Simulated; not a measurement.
# Cl on Mo(110): change of the work function, part 3 of 5

How does Cl on the longbridge site change the work function of Mo(110) as the layer fills?

Plane-wave DFT, RPBE, built-in PAW (the session's first sound run).

So far, work function, upper face (eV): step 2 (the clean slab) 4.46; step 3 (37 atoms, coverage 0.111 ML, cell 3x3) 4.39.

## 4. Adsorbate added, k-mesh 6×6×1, coverage 0.25 ML

System of this step: Cl/Mo(110). The cell holds 17 atoms: 16 Mo and 1 Cl. Cell: a = 5.456 Å, b = 5.456 Å, c = 26.841 Å, α = 90.0°, β = 90.0°, γ = 70.5°. Vacuum lies along c.

Another coverage, to see how the dipoles act on each other as their distance changes.

input.yaml reads:

```yaml
crystal:
  lattice:
    - [4.4547727214, -3.15, 0.0]
    - [4.4547727214, 3.15, 0.0]
    - [0.0, 0.0, 26.8414280304]
  atoms:
    - { symbol: Mo, position: [0.0, 0.0, 0.3353025774] }
    - { symbol: Mo, position: [0.25, 0.25, 0.4182857316] }
    - { symbol: Mo, position: [0.0, 0.0, 0.5028417709] }
    - { symbol: Mo, position: [0.25, 0.25, 0.5835453472] }
    - { symbol: Mo, position: [0.0, 0.5, 0.3353025774] }
    - { symbol: Mo, position: [0.25, 0.75, 0.4182857316] }
    - { symbol: Mo, position: [0.0, 0.5, 0.5028417709] }
    - { symbol: Mo, position: [0.25, 0.75, 0.5835453472] }
    - { symbol: Mo, position: [0.5, 0.0, 0.3353025774] }
    - { symbol: Mo, position: [0.75, 0.25, 0.4182857316] }
    - { symbol: Mo, position: [0.5, 0.0, 0.5028417709] }
    - { symbol: Mo, position: [0.75, 0.25, 0.5835453472] }
    - { symbol: Mo, position: [0.5, 0.5, 0.3353025774] }
    - { symbol: Mo, position: [0.75, 0.75, 0.4182857316] }
    - { symbol: Mo, position: [0.5, 0.5, 0.5028417709] }
    - { symbol: Mo, position: [0.75, 0.75, 0.5835453472] }
    - { symbol: Cl, position: [0.0, 0.0, 0.6646974226] }
kpoints:
  mp_grid: { grid: [6, 6, 1] }
hamiltonian:
  xc: rpbe
scf:
  occupations: { method: fermi_dirac, width: 0.1 }
  convergence: { dr2_threshold: 1.0e-08 }
efield:
  axis: 3
  dipole_correction: true
  ramp_position: 0.97
  ramp_width: 0.06
relax:
  f_tol: 0.02
  max_steps: 60
  constraints: [{ sites: [0, 1, 4, 5, 8, 9, 12, 13] }]
output:
  bader: true
  dos: { projected: true, e_range: [-8, 4] }
  write_potential: true
  write_density: true
  volumetric_format: npy
  elf: true
```

Run with:

```sh
> dft run input.yaml --threads 4 --pin off --max-ram 12288MiB --backend cpu --events-out ev --progress --plain --runs-dir out
```

Numbers of over 12 decimals in the logs are rounded to 6 here.

Log:

```text
[...]
Crystal: 17 atoms, lattice volume = 753.307 Å³
Basis set: ecut = 420 eV, 14741 PW (Γ), exchange–correlation on 80×80×360 points (8 copies of the dense FFT grid, shifted against one another)
Bands: 139, of which v1, the nominal top of the filled ones, is band 116 counted from 1 (115 counted from 0)
Symmetry: 4 space group operations
[...]
k-points: 13 of 36
[...]
SCF iter   1: F=—  HF=-80485.026346 eV  |F-HF|=—  |Δ(HF+E_count)|=         —  Δρ=4.14e-3  dr2=1.47e0  ethr=1.77e-3  p=0.014 e·Å  D=3.28e-3 V/Å  ΔV_dip=-0.09 eV  dr2_dipole=3.09e-1  V_vac-E_F(+/−)=4.62/4.71 eV  ⟨swp⟩=9.2  Hψ=8933  notcnv=0
[...]
SCF iter  10: F=-80484.995572 eV  HF=-80484.995572 eV  |F-HF|=1.21e-8  |Δ(HF+E_count)|=   6.38e-8  Δρ=6.50e-7  dr2=6.19e-9  ethr=4.33e-12  p=-0.034 e·Å  D=-8.16e-3 V/Å  ΔV_dip=0.22 eV  dr2_dipole=4.93e-10  V_vac-E_F(+/−)=4.72/4.50 eV  ⟨swp⟩=11.2  Hψ=13268  notcnv=0
SCF 1 converged in 10 iterations: F = -80484.995572 eV  dr2 = 6.19e-9
[...]
relax step   1: F+E_penalty+E_count = -80484.99557234 eV  Δ(F+E_penalty+E_count) = +0.000e0 eV  max|allowed force component| = 6.934e-1 eV/Å  Δτ_max = 0.0000 Å  (10 SCF iters, accepted)
[...]
SCF iter  10: F=-80485.047627 eV  HF=-80485.047627 eV  |F-HF|=6.71e-9  |Δ(HF+E_count)|=   3.75e-8  Δρ=4.55e-7  dr2=3.09e-9  ethr=4.33e-12  p=0.021 e·Å  D=5.10e-3 V/Å  ΔV_dip=-0.14 eV  dr2_dipole=1.50e-11  V_vac-E_F(+/−)=4.36/4.50 eV  ⟨swp⟩=12.3  Hψ=13947  notcnv=0
SCF 2 converged in 10 iterations: F = -80485.047627 eV  dr2 = 3.09e-9
relax step   2: F+E_penalty+E_count = -80485.04762671 eV  Δ(F+E_penalty+E_count) = -5.205e-2 eV  max|allowed force component| = 3.915e-1 eV/Å  Δτ_max = 0.1531 Å  (10 SCF iters, accepted)
SCF iter   1: F=—  HF=-80485.092071 eV  |F-HF|=—  |Δ(HF+E_count)|=         —  Δρ=2.62e-3  dr2=7.16e-2  ethr=2.28e-4  p=0.021 e·Å  D=5.10e-3 V/Å  ΔV_dip=-0.14 eV  dr2_dipole=1.57e-2  V_vac-E_F(+/−)=4.36/4.49 eV  ⟨swp⟩=2.5  Hψ=3224  notcnv=0
[...]
SCF iter   9: F=-80485.086091 eV  HF=-80485.086091 eV  |F-HF|=8.83e-9  |Δ(HF+E_count)|=   4.97e-8  Δρ=4.71e-7  dr2=3.21e-9  ethr=4.33e-12  p=0.026 e·Å  D=6.17e-3 V/Å  ΔV_dip=-0.17 eV  dr2_dipole=4.09e-11  V_vac-E_F(+/−)=4.33/4.50 eV  ⟨swp⟩=12.6  Hψ=14082  notcnv=0
SCF 3 converged in 9 iterations: F = -80485.086091 eV  dr2 = 3.21e-9
relax step   3: F+E_penalty+E_count = -80485.08609076 eV  Δ(F+E_penalty+E_count) = -3.846e-2 eV  max|allowed force component| = 1.010e-1 eV/Å  Δτ_max = 0.0349 Å  (9 SCF iters, accepted)
[...]
relax step   4: F+E_penalty+E_count = -80485.08785000 eV  Δ(F+E_penalty+E_count) = -1.759e-3 eV  max|allowed force component| = 8.435e-2 eV/Å  Δτ_max = 0.0150 Å  (8 SCF iters, accepted)
[...]
relax step   5: F+E_penalty+E_count = -80485.08886945 eV  Δ(F+E_penalty+E_count) = -1.019e-3 eV  max|allowed force component| = 5.081e-2 eV/Å  Δτ_max = 0.0243 Å  (8 SCF iters, accepted)
SCF iter   1: F=—  HF=-80485.090201 eV  |F-HF|=—  |Δ(HF+E_count)|=         —  Δρ=7.59e-4  dr2=1.58e-2  ethr=4.77e-5  p=0.023 e·Å  D=5.63e-3 V/Å  ΔV_dip=-0.15 eV  dr2_dipole=2.25e-3  V_vac-E_F(+/−)=4.35/4.50 eV  ⟨swp⟩=2.0  Hψ=3035  notcnv=0
[...]
SCF iter   8: F=-80485.089741 eV  HF=-80485.089741 eV  |F-HF|=7.13e-9  |Δ(HF+E_count)|=   3.29e-8  Δρ=3.86e-7  dr2=2.10e-9  ethr=4.33e-12  p=0.025 e·Å  D=6.03e-3 V/Å  ΔV_dip=-0.16 eV  dr2_dipole=4.57e-10  V_vac-E_F(+/−)=4.34/4.50 eV  ⟨swp⟩=10.8  Hψ=13088  notcnv=0
SCF 6 converged in 8 iterations: F = -80485.089741 eV  dr2 = 2.10e-9
relax step   6: F+E_penalty+E_count = -80485.08974057 eV  Δ(F+E_penalty+E_count) = -8.711e-4 eV  max|allowed force component| = 1.406e-2 eV/Å  Δτ_max = 0.0159 Å  (8 SCF iters, accepted)
[...]
WARN: The output density's exchange-correlation potential varies sharply where the density is thin. Do not read a vacuum level from v_tot or v_xc, or from such a field of the output density. On a cell that repeats whose density bears no net charge and no dipole along the vacuum's axis use v_es (v_loc + v_h of the components); under efield.dipole_correction with no amplitude use v_es + v_field, which holds any externa [...]
SCF converged after 8 iterations
Free energy (F): -80485.089741 eV
[...]
Internal energy: -80484.630758 eV  (E = F + TS)
E sigma→0 (E₀):  -80484.860249 eV
Entropy (-TS):   -0.458983 eV (-26.999 meV/atom)
Fermi energy:    4.473482 eV
Dipole field:    D = 0.006012 V/Å  (p = 0.025027 e·Å, saw-weighted, corrected)
Work function:   Φ+ = 4.3380 eV   Φ− = 4.4994 eV
[...]
--- Forces (eV/Å), atoms counted from 1 ---
  atom   1  Mo     0.00000000     0.00000000     0.29504384
  atom   2  Mo    -0.06254148    -0.00000000    -0.53888490
  atom   3  Mo     0.00000000     0.00000000     0.00108157
  atom   4  Mo    -0.00162120    -0.00000000     0.00247914
  atom   5  Mo     0.00000000     0.00000000     0.42677221
  atom   6  Mo     0.00000000    -0.03743906    -0.23707258
  atom   7  Mo     0.00000000     0.00000000     0.00611437
  atom   8  Mo     0.00000000     0.01173701     0.00774870
  atom   9  Mo     0.00000000     0.00000000     0.42677221
  atom  10  Mo     0.00000000     0.03743906    -0.23707258
  atom  11  Mo     0.00000000    -0.00000000     0.00611437
  atom  12  Mo     0.00000000    -0.01173701     0.00774870
  atom  13  Mo     0.00000000     0.00000000     0.36409953
  atom  14  Mo     0.06254148    -0.00000000    -0.53888490
  atom  15  Mo     0.00000000     0.00000000     0.01406071
  atom  16  Mo     0.00162120     0.00000000     0.00247914
  atom  17  Cl     0.00000000    -0.00000000    -0.00858740
  max |Σ_I F_I| component: 1.21e-5 eV/Å
--- Band table (eV; the first three rows and the last of 13) ---
  k-point 0: bands = [... 112 lower, 5.0279, 5.1797, 5.3365, 5.3537, 5.5392, 5.5512, 5.5841, 5.6082, ... 19 higher]
  k-point 1: bands = [... 112 lower, 4.8679, 4.9176, 5.0752, 5.1568, 5.1943, 5.3162, 5.4438, 5.4707, ... 19 higher]
  k-point 2: bands = [... 112 lower, 4.0631, 4.1499, 4.3641, 4.6318, 4.8586, 4.9578, 5.0920, 5.1039, ... 19 higher]
  k-point 12: bands = [... 112 lower, 3.7408, 3.7563, 3.7570, 3.7866, 3.8179, 3.8797, 4.1863, 4.2272, ... 19 higher]
--- Relaxed structure (6 steps of the walk, 6 accepted, 0 SCFs on fresh bases) ---
  F+E_penalty+E_count = -80485.08974057 eV   max|allowed force component| = 1.406e-2 eV/Å
  atoms:
    - { symbol: Mo, position: [0.0, 0.0, 0.3353025774] }
    - { symbol: Mo, position: [0.25, 0.25, 0.4182857316] }
    - { symbol: Mo, position: [1.27609941395441e-19, -1.27609941395441e-19, 0.502302] }
    - { symbol: Mo, position: [0.256975, 0.256975, 0.584376] }
    - { symbol: Mo, position: [2.7755575615628914e-17, 0.5, 0.3353025774] }
    - { symbol: Mo, position: [0.250000, 0.75, 0.4182857316] }
    - { symbol: Mo, position: [2.7755575615628914e-17, 0.5, 0.503663] }
    - { symbol: Mo, position: [0.251089, 0.748911, 0.583826] }
    - { symbol: Mo, position: [0.5, 2.7755575615628914e-17, 0.3353025774] }
    - { symbol: Mo, position: [0.75, 0.250000, 0.4182857316] }
    - { symbol: Mo, position: [0.5, 2.7755575615628914e-17, 0.503663] }
    - { symbol: Mo, position: [0.748911, 0.251089, 0.583826] }
    - { symbol: Mo, position: [0.5, 0.5, 0.3353025774] }
    - { symbol: Mo, position: [0.75, 0.75, 0.4182857316] }
    - { symbol: Mo, position: [0.5, 0.5, 0.500791] }
    - { symbol: Mo, position: [0.743025, 0.743025, 0.584376] }
    - { symbol: Cl, position: [1.4822542305393143e-18, -1.4822542305393143e-18, 0.658430] }
--- Bader charges: 17 sites ---
  site symbol  charge [e]  shift [e]
     0     Mo     -0.0627     0.0000
     1     Mo      0.0521     0.0000
     2     Mo      0.0583     0.0000
     3     Mo      0.0553     0.0000
     4     Mo     -0.0532     0.0000
     5     Mo      0.0537     0.0000
     6     Mo      0.0812     0.0000
     7     Mo      0.1369     0.0002
     8     Mo     -0.0532     0.0000
     9     Mo      0.0537     0.0000
    10     Mo      0.0813     0.0000
    11     Mo      0.1369     0.0002
    12     Mo     -0.0553     0.0000
    13     Mo      0.0521     0.0000
    14     Mo      0.0243     0.0001
    15     Mo      0.0553     0.0000
    16     Cl     -0.6166     0.0003
  estimated error of the sums over rays = 7.6e-4 e
```

Wall time 5.3 min (4 threads of Arm Neoverse V1, shared host); peak memory 2.9 GiB.

Step by step:

```csv
step,energy less that of the first step (eV),largest force component (eV/Å)
1,0.0000,0.6934
2,-0.0521,0.3915
3,-0.0905,0.1010
4,-0.0923,0.0843
5,-0.0933,0.0508
6,-0.0942,0.0141
```

The run keeps the 4 symmetry operations that it works with, so distortions that break them were not tested.

The atoms that moved most (Å):

```csv
atom,dx,dy,dz,length
Cl17,0.000,0.000,-0.168,0.168
Mo16,-0.062,0.000,0.022,0.066
Mo4,0.062,0.000,0.022,0.066
Mo15,0.000,0.000,-0.055,0.055
Mo11,0.000,0.000,0.022,0.022
Mo7,0.000,0.000,0.022,0.022
Mo3,0.000,0.000,-0.014,0.014
Mo12,0.000,0.007,0.008,0.010
```

The relaxed structure:

```
Mo Cl
1.0
     4.45477   -3.15000    0.00000
     4.45477    3.15000    0.00000
     0.00000    0.00000   26.84143
Mo Cl
16 1
Cartesian
  0.0000 0.0000 9.0000
  2.2274 0.0000 11.2274
  0.0000 0.0000 13.4825
  2.2895 0.0000 15.6855
  2.2274 1.5750 9.0000
  4.4548 1.5750 11.2274
  2.2274 1.5750 13.5190
  4.4548 1.5681 15.6707
  2.2274 -1.5750 9.0000
  4.4548 -1.5750 11.2274
  2.2274 -1.5750 13.5190
  4.4548 -1.5681 15.6707
  4.4548 0.0000 9.0000
  6.6822 0.0000 11.2274
  4.4548 0.0000 13.4419
  6.6200 0.0000 15.6855
  0.0000 0.0000 17.6732
```

This step gave:

* energy at zero smearing: -80484.8602 eV
* work function, upper face: 4.338 eV
* work function, lower face: 4.499 eV
* dipole along the normal: 0.02503 e·Å
* step between the vacuum levels: -0.1614 eV

The density of states has structure finer than the step of the table below, so its rows give means over 0.2 eV, whole bins alone (the curve runs from -8 to 1.35 eV). Peaks (eV: height): -3.22: 31.9, -2.92: 28.0, -2.74: 38.8, -2.32: 27.9, -1.68: 28.7, -1.53: 27.5, 0.84: 27.2.

Table of density of states by energy, zero at the Fermi level; means over each step:

```csv
energy (eV),density of states (states/eV a cell)
-7.0,0
-6.8,0.258
-6.6,1.10
-6.4,1.22
-6.2,2.25
-6.0,7.18
-5.8,3.53
-5.6,5.51
-5.4,14.2
-5.2,4.94
-5.0,6.10
-4.8,13.6
-4.6,15.7
-4.4,18.4
-4.2,16.7
-4.0,18.1
-3.8,24.3
-3.6,21.9
-3.4,17.9
-3.2,22.7
-3.0,22.5
-2.8,27.3
-2.6,19.9
-2.4,21.5
-2.2,20.6
-2.0,19.5
-1.8,23.3
-1.6,24.9
-1.4,19.9
-1.2,17.8
-1.0,14.7
-0.8,11.9
-0.6,12.8
-0.4,12.8
-0.2,12.2
0.0,13.9
0.2,16.8
0.4,19.2
0.6,22.0
0.8,23.1
1.0,25.1
1.2,24.4
```

Projected DOS per atom over height of the atomic layer and energy from the Fermi level. Layers: Mo4 Mo4 Mo4 Mo4 Cl from below.

Values in states/eV, 22 rows by 5 columns, each cell a mean:
```
1.4 1.6 1.5 1.5 0.2
1.4 1.2 1.3 1.5 0.2
1.4 0.9 0.8 1.2 0.2
1.1 0.5 0.5 1.0 0.2
1.2 0.5 0.4 0.9 0.1
1.2 0.6 0.6 1.1 0.1
1.8 0.9 0.9 1.4 0.1
1.5 1.2 1.2 1.5 0.2
1.4 1.2 1.2 1.3 0.2
1.5 1.5 1.4 1.3 0.2
1.0 1.7 1.8 1.1 0.2
1.2 1.3 1.3 1.2 0.5
1.1 1.4 1.4 1.1 0.3
0.6 1.5 1.5 0.6 0.4
0.4 1.1 1.2 0.4 0.4
0.1 0.3 0.3 0.4 4.0
0.0 0.1 0.1 0.3 3.0
0.0 0.1 0.1 0.3 2.4
0.0 0.1 0.1 0.1 0.2
0.0 0.0 0.0 0.0 0.0
0.0 0.0 0.0 0.0 0.0
0.0 0.0 0.0 0.0 0.0
```
Columns: height of the atomic layer (Å) from 9 to 17.7 (not evenly spaced); rows upwards: energy from the Fermi level (eV) from -7.96 to 1.34.

Valence density in the ca plane at fractional y = 0.000, with atoms of Mo and Cl within 0.2 Å of it. It is the smooth field of the valence electrons, not physical close to the nuclei.

Values in e/Å³, 8 rows by 16 columns, each cell a mean:
```
4.4 1.0 0.3 0.3 2.9 2.9 0.3 0.3 1.0 1.2 0.2 0.0 0.0 0.0 0.0 0.0
0.6 0.3 0.3 0.3 0.5 0.5 0.3 0.3 0.3 0.3 0.0 0.0 0.0 0.0 0.0 0.0
1.2 0.4 0.3 0.3 0.8 0.9 0.3 0.3 0.1 0.0 0.0 0.0 0.0 0.0 0.0 0.0
5.5 1.3 0.3 0.3 3.5 3.9 0.3 0.2 0.1 0.0 0.0 0.0 0.0 0.0 0.0 0.0
4.4 1.0 0.3 0.3 2.7 3.0 0.3 0.2 0.1 0.0 0.0 0.0 0.0 0.0 0.0 0.0
0.6 0.3 0.3 0.3 0.5 0.5 0.3 0.3 0.1 0.1 0.0 0.0 0.0 0.0 0.0 0.0
1.2 0.4 0.3 0.3 0.8 0.8 0.3 0.3 0.5 0.6 0.1 0.0 0.0 0.0 0.0 0.0
5.5 1.3 0.3 0.3 3.7 3.7 0.3 0.2 1.1 1.2 0.2 0.0 0.0 0.0 0.0 0.0
```
Columns run along c (16.0 Å, from fractional 0.32 to 0.92 of the cell), rows up along a (5.5 Å). Atoms in or near the plane, at fractional coordinates: Mo at (0.34, 0.00), Mo at (0.50, 0.00), Mo at (0.34, 0.50), Mo at (0.50, 0.50), Cl at (0.66, 0.00).

ELF in the ca plane at fractional y = 0.000, with atoms of Mo and Cl within 0.2 Å of it. It is the smooth field of the valence electrons, not physical close to the nuclei.

Values, 8 rows by 16 columns, each cell a mean:
```
0.66 0.39 0.34 0.34 0.53 0.53 0.33 0.25 0.70 0.79 0.61 0.08 0.00 0.00 0.00 0.00
0.34 0.35 0.31 0.38 0.32 0.31 0.35 0.27 0.45 0.70 0.34 0.03 0.00 0.00 0.00 0.00
0.42 0.33 0.31 0.36 0.34 0.34 0.34 0.34 0.19 0.12 0.05 0.00 0.00 0.00 0.00 0.00
0.62 0.42 0.37 0.35 0.55 0.56 0.33 0.38 0.29 0.03 0.00 0.00 0.00 0.00 0.00 0.00
0.66 0.38 0.34 0.34 0.52 0.54 0.33 0.37 0.26 0.03 0.00 0.00 0.00 0.00 0.00 0.00
0.34 0.35 0.31 0.38 0.32 0.31 0.35 0.32 0.21 0.25 0.10 0.01 0.00 0.00 0.00 0.00
0.42 0.33 0.31 0.36 0.34 0.34 0.34 0.25 0.57 0.80 0.44 0.04 0.00 0.00 0.00 0.00
0.62 0.42 0.37 0.35 0.56 0.56 0.34 0.27 0.68 0.72 0.64 0.08 0.00 0.00 0.00 0.00
```
Columns run along c (16.0 Å, from fractional 0.32 to 0.92 of the cell), rows up along a (5.5 Å). Atoms in or near the plane, at fractional coordinates: Mo at (0.34, 0.00), Mo at (0.50, 0.00), Mo at (0.34, 0.50), Mo at (0.50, 0.50), Cl at (0.66, 0.00).

Electrostatic potential energy in the ca plane at fractional y = 0.000, with atoms of Mo and Cl within 0.2 Å of it. With pseudopotentials it is smooth inside the atoms' cores, unlike the true potential.

Ten even steps from '0' (-68 eV) to '9' (9 eV), each cell a mean:
```
00048999998610037999998522479999999999999999
43479999999743368999999755799999999999999999
77889998999987789999999988999999999999999999
88999998999998899999999999999999999999999999
77789998999987789999999999999999999999999999
42478999999852368999999999999999999999999999
00048999998610037999999999999999999999999999
00048999998610027999999999999999999999999999
20258999999730148999999999999999999999999999
65689999999875578999999999999999999999999999
88899998999988899999999999999999999999999999
88899998999988899999999999999999999999999999
65689999999865579999999877899999999999999999
10258999998620148999998633589999999999999999
00048999998500027999998421379999999999999999
```
Columns run along c (16.0 Å, from fractional 0.32 to 0.92 of the cell; values clipped at the 3rd and 97th percentile), rows up along a (5.5 Å). Atoms in or near the plane, at fractional coordinates: Mo at (0.34, 0.00), Mo at (0.50, 0.00), Mo at (0.34, 0.50), Mo at (0.50, 0.50), Cl at (0.66, 0.00).

The relaxation took 6 steps and lowered the energy by 0.094 eV; the largest force on the free atoms ends at 0.014 eV/Å.

By hand: a sheet of dipoles makes a step −p/(ε₀A) in the electron's potential. With e/ε₀ = 180.95 V·Å, p = 0.02503 e·Å and A = 28.07 Å², that is −180.95 × (0.02503) / 28.07 = -0.161 eV, and the two vacuum levels of the run differ by -0.161 eV.

The covered face has 4.34 eV, -0.12 eV against the clean one; the bare back face has moved by -0.04 eV, a measure of how thin the slab is.

## 5. Adsorbate added, k-mesh 6×6×1, coverage 0.5 ML

System of this step: Cl/Mo(110). The cell holds 18 atoms: 16 Mo and 2 Cl. Cell: a = 5.456 Å, b = 5.456 Å, c = 26.841 Å, α = 90.0°, β = 90.0°, γ = 70.5°. Vacuum lies along c.

Another coverage, to see how the dipoles act on each other as their distance changes.

input.yaml, as its differences from that of step 4:

```diff
@@ -23,2 +23,3 @@
     - { symbol: Cl, position: [0.0, 0.0, 0.6646974226] }
+    - { symbol: Cl, position: [0.5, 0.5, 0.6646974226] }
 kpoints:
@@ -45,2 +46 @@
   volumetric_format: npy
-  elf: true
```

Log:

```text
[...]
Crystal: 18 atoms, lattice volume = 753.307 Å³
Basis set: ecut = 420 eV, 14741 PW (Γ), exchange–correlation on 80×80×360 points (8 copies of the dense FFT grid, shifted against one another)
Bands: 143, of which v1, the nominal top of the filled ones, is band 119 counted from 1 (118 counted from 0)
Symmetry: 8 space group operations
[...]
2     Mo      0.0180     0.0000
     3     Mo      0.1643     0.0000
     4     Mo     -0.0516     0.0000
     5     Mo      0.0617     0.0000
     6     Mo      0.0966     0.0000
     7     Mo      0.2985     0.0003
[...]
14     Mo      0.0180     0.0000
    15     Mo      0.1643     0.0000
    16     Cl     -0.5772     0.0002
    17     Cl     -0.5772     0.0002
  estimated error of the sums over rays = 9.5e-4 e
[key lines of the parts left out:]
SCF converged after 7 iterations
Free energy (F): -81570.092979 eV
Fermi energy:    4.788622 eV
Dipole field:    D = 0.005050 V/Å  (p = 0.021023 e·Å, saw-weighted, corrected)
Work function:   Φ+ = 4.3364 eV   Φ− = 4.4719 eV
```

It took 5.9 min on 4 threads; peak memory 3 GiB.

This run has no spin polarisation, although Mo can carry a moment.

Relaxation path:

```csv
step,energy less that of the first step (eV),largest force component (eV/Å)
1,0.0000,0.8183
2,-0.1333,0.4259
3,-0.1807,0.0931
4,-0.1842,0.0646
5,-0.1863,0.0274
6,-0.1863,0.0368
7,-0.1865,0.0007
```

Relaxation step 6 was tried and not accepted.

The run keeps the 8 symmetry operations that it works with, so distortions that break them were not tested.

The atoms that moved most (Å):

```csv
atom,dx,dy,dz,length
Cl18,0.000,0.000,-0.142,0.142
Cl17,0.000,0.000,-0.142,0.142
Mo3,0.000,0.000,-0.053,0.053
Mo15,0.000,0.000,-0.053,0.053
Mo11,0.000,0.000,0.044,0.044
Mo7,0.000,0.000,0.044,0.044
Mo8,0.000,0.000,0.023,0.023
Mo12,0.000,0.000,0.023,0.023
```

Final coordinates:

```xyz
18
Lattice="4.4548 -3.1500 0.0000 4.4548 3.1500 0.0000 0.0000 0.0000 26.8414" Properties=species:S:1:pos:R:3
Mo    0.0000    0.0000    9.0000
Mo    2.2274    0.0000   11.2274
Mo    0.0000    0.0000   13.4444
Mo    2.2274    0.0000   15.6784
Mo    2.2274    1.5750    9.0000
Mo    4.4548    1.5750   11.2274
Mo    2.2274    1.5750   13.5409
Mo    4.4548    1.5750   15.6863
Mo    2.2274   -1.5750    9.0000
Mo    4.4548   -1.5750   11.2274
Mo    2.2274   -1.5750   13.5409
Mo    4.4548   -1.5750   15.6863
Mo    4.4548    0.0000    9.0000
Mo    6.6822    0.0000   11.2274
Mo    4.4548    0.0000   13.4444
Mo    6.6822    0.0000   15.6784
Cl    0.0000    0.0000   17.6993
Cl    4.4548    0.0000   17.6993
```

The density of states has structure finer than the step of the table below, so its rows give means over 0.25 eV, whole bins alone (the curve runs from -8 to 1.35 eV). Peaks (eV: height): -3.790: 26.7, -3.550: 27.6, -3.250: 28.9, -2.770: 36.3, -2.650: 27.8, -1.800: 29.5, 1.230: 27.9.

Table of density of states by energy, zero at the Fermi level; means over each step:

```csv
energy (eV),density of states (states/eV a cell)
-7.25,0
-7.00,0.228
-6.75,1.30
-6.50,4.26
-6.25,5.61
-6.00,6.97
-5.75,12.8
-5.50,6.05
-5.25,7.52
-5.00,9.35
-4.75,16.7
-4.50,17.2
-4.25,18.8
-4.00,21.4
-3.75,23.6
-3.50,22.2
-3.25,22.5
-3.00,21.5
-2.75,27.3
-2.50,17.8
-2.25,21.2
-2.00,20.9
-1.75,23.5
-1.50,20.9
-1.25,15.5
-1.00,15.2
-0.75,12.3
-0.50,11.7
-0.25,11.6
0.00,13.9
0.25,19.0
0.50,21.9
0.75,21.8
1.00,25.1
```

The relaxation took 7 steps and lowered the energy by 0.19 eV; the largest force on the free atoms ends at 7.0e-4 eV/Å.

The covered face has 4.34 eV, -0.12 eV against the clean one; the bare back face has moved by -0.07 eV, a measure of how thin the slab is.

(Continued in part 4 of 5.)

[Logs are printed without paths, hosts, clocks, repeated set-up lines and the standing remarks that a program may print on its own settings, such as how far it seeks lower states.]

[Hosts, paths, dates, database ids (printed as entryN), source tags and the programs' standing remarks are cut or masked in the printed files.]

[Maps of the electrostatic potential energy from the program leave out the sawtooth potential of an applied field or a dipole correction, so their vacuum need not be flat; planar profiles and work functions include it.]

[The density of states shown here was stored with 400 of the rows of the run's finer table, so its peaks can read low, often by over a quarter, or be missed, and its means over a window can be off by a tenth or more.]
